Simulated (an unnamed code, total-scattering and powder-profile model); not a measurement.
# The PDF of Ni₃GeH

Space group Pm-3m (no. 221), a = 3.5863 Å.

| site | atom | x | y | z |
| --- | --- | --- | --- | --- |
| 1b | Ge | 1/2 | 1/2 | 1/2 |
| 3d | Ni | 0 | 0 | 1/2 |
| 1a | H | 0 | 0 | 0 |

The structure is made up (other elements in a known structure type) and was relaxed with DFT (PBEsol) in that symmetry; it need not be stable.

Simulated PDF in the usual small-box form: Gaussian pair peaks weighted by bi bj/⟨b⟩² (atomic numbers for X-rays), the baseline −4πρ₀r, resolution damping and a Fourier cut at Qmax. Settings: X-ray weights (bi = Z) (H as D), Uiso Ge 0.0106, Ni 0.0101, H 0.0199 Å², Qmax 27 Å⁻¹, Qdamp 0.04 Å⁻¹, Qbroad 0.01 Å⁻¹, δ₂ 2.5 Å², r up to 20.0 Å.

Predict G(r) up to 20 Å.

| maximum (Å) | G (Å⁻²) | heaviest pairs near it |
| --- | --- | --- |
| 2.54 | 17.1 | Ge–Ni 2.536 Å, 12 per Ge on average; Ni–Ni 2.536 Å, 8 per Ni on average |
| 3.58 | 1.5 | Ni–Ni 3.586 Å, 6 per Ni on average; Ge–Ge 3.586 Å, 6 per Ge on average |

Weights bi bj/⟨b⟩² an atom pair: Ge–Ge 1.87, Ge–Ni 1.64, Ge–H 0.06, Ni–Ni 1.43, Ni–H 0.05, H–H 0.00.

Further pairs under 3.3 Å, not among the heaviest above: Ni–H 1.793 Å, 2 per Ni; Ge–H 3.106 Å, 8 per Ge.

Maxima of clear prominence from the shortest distance on, r in Å (G in Å⁻²): 2.54 (17.1), 3.58 (1.5), 4.39 (13.8), 5.07 (1.6), 5.67 (7.3), 6.71 (15.5), 7.61 (6.2), 8.01 (0.2), 8.40 (-0.8), 9.14 (14.4), 9.82 (3.7), 10.47 (3.0), 11.05 (8.7), 11.62 (0.8), 12.12 (-1.0), 12.69 (6.8), 13.20 (10.3), 14.12 (4.1), 14.61 (6.6), 15.41 (8.9), 16.61 (7.4), 16.98 (4.0), 17.75 (2.1), 18.78 (4.3), 19.27 (2.2), 19.75 (1.4).

r in Å, G in Å⁻²: 0.90 -1.2, 1.00 -1.4, 1.10 -1.5, 1.20 -1.6, 1.30 -1.8, 1.40 -1.9, 1.50 -2.0, 1.60 -2.2, 1.70 -2.1, 1.80 -2.1, 1.90 -2.5, 2.00 -2.7, 2.10 -2.9, 2.20 -2.7, 2.30 -0.9, 2.40 6.6, 2.50 16.2, 2.60 14.0, 2.70 3.4, 2.80 -2.5, 2.90 -3.7, 3.00 -3.9, 3.10 -4.0, 3.20 -4.1, 3.30 -3.8, 3.40 -2.4, 3.50 0.4, 3.60 1.5, 3.70 -0.7, 3.80 -3.4, 3.90 -4.7, 4.00 -4.8, 4.10 -3.5, 4.20 1.5, 4.30 9.8, 4.40 13.8, 4.50 8.2, 4.60 -0.3, 4.70 -4.7, 4.80 -5.1, 4.90 -2.7, 5.00 0.6, 5.10 1.5, 5.20 -1.4, 5.30 -4.4, 5.40 -4.3, 5.50 -0.2, 5.60 5.6, 5.70 6.9, 5.80 1.9, 5.90 -3.6, 6.00 -5.5, 6.10 -4.6, 6.20 -3.6, 6.30 -4.2, 6.40 -4.4, 6.50 0.0, 6.60 9.4, 6.70 15.5, 6.80 10.8, 6.90 0.9, 7.00 -5.1, 7.10 -6.3, 7.20 -6.2, 7.30 -6.0, 7.40 -3.3, 7.50 2.5, 7.60 6.2, 7.70 3.6, 7.80 -0.8, 7.90 -1.3, 8.00 0.1, 8.10 -0.9, 8.20 -2.9, 8.30 -2.2, 8.40 -0.8, 8.50 -2.0, 8.60 -3.4, 8.70 -2.3, 8.80 -0.7, 8.90 1.0, 9.00 6.8, 9.10 13.7, 9.20 12.1, 9.30 2.2, 9.40 -6.6, 9.50 -9.5, 9.60 -7.0, 9.70 -1.0, 9.80 3.5, 9.90 1.9, 10.00 -3.1, 10.10 -6.1, 10.20 -5.8, 10.30 -2.5, 10.40 1.8, 10.50 2.9, 10.60 0.6, 10.70 -0.7, 10.80 0.2, 10.90 3.6, 11.00 7.9, 11.10 7.7, 11.20 2.6, 11.30 -1.8, 11.40 -2.7, 11.50 -1.0, 11.60 0.8, 11.70 -0.3, 11.80 -2.8

Partial contributions at the maxima (each with its share of the baseline):

```csv
r (Å),Ge-Ge,Ge-Ni,Ge-H,Ni-Ni,Ni-H,H-H
2.50,-0.3,9.0,0.0,7.4,0.0,0.0
3.60,1.5,-1.9,0.0,1.9,-0.1,0.0
4.40,-0.4,8.1,0.0,6.2,-0.1,0.0
5.10,1.9,-2.7,0.0,2.2,0.0,0.0
5.70,-0.6,4.6,0.0,2.8,-0.1,0.0
6.70,-0.7,9.4,0.0,6.8,0.0,0.0
7.60,-0.7,4.5,0.0,2.4,0.0,0.0
8.00,2.2,-3.8,0.0,1.8,0.0,0.0
8.40,-0.6,0.7,-0.1,-0.9,0.0,0.0
9.10,-0.6,8.4,0.0,5.9,0.0,0.0
9.80,-0.9,3.3,-0.1,1.0,0.1,0.0
10.50,-0.4,2.2,0.1,1.0,-0.1,0.0
```

Run time: 10 s on 4 threads of Arm Neoverse V1, shared host (unnamed code, cell relaxation, PBEsol, spin-polarised, Ni3GeH, 5 atoms, k-mesh 7×7×7, cutoff 420 eV).

[Logs are printed without paths, hosts, clocks, repeated set-up lines and the standing remarks that a program may print on its own settings, such as how far it seeks lower states.]

[A formula made up here can match a known compound.]
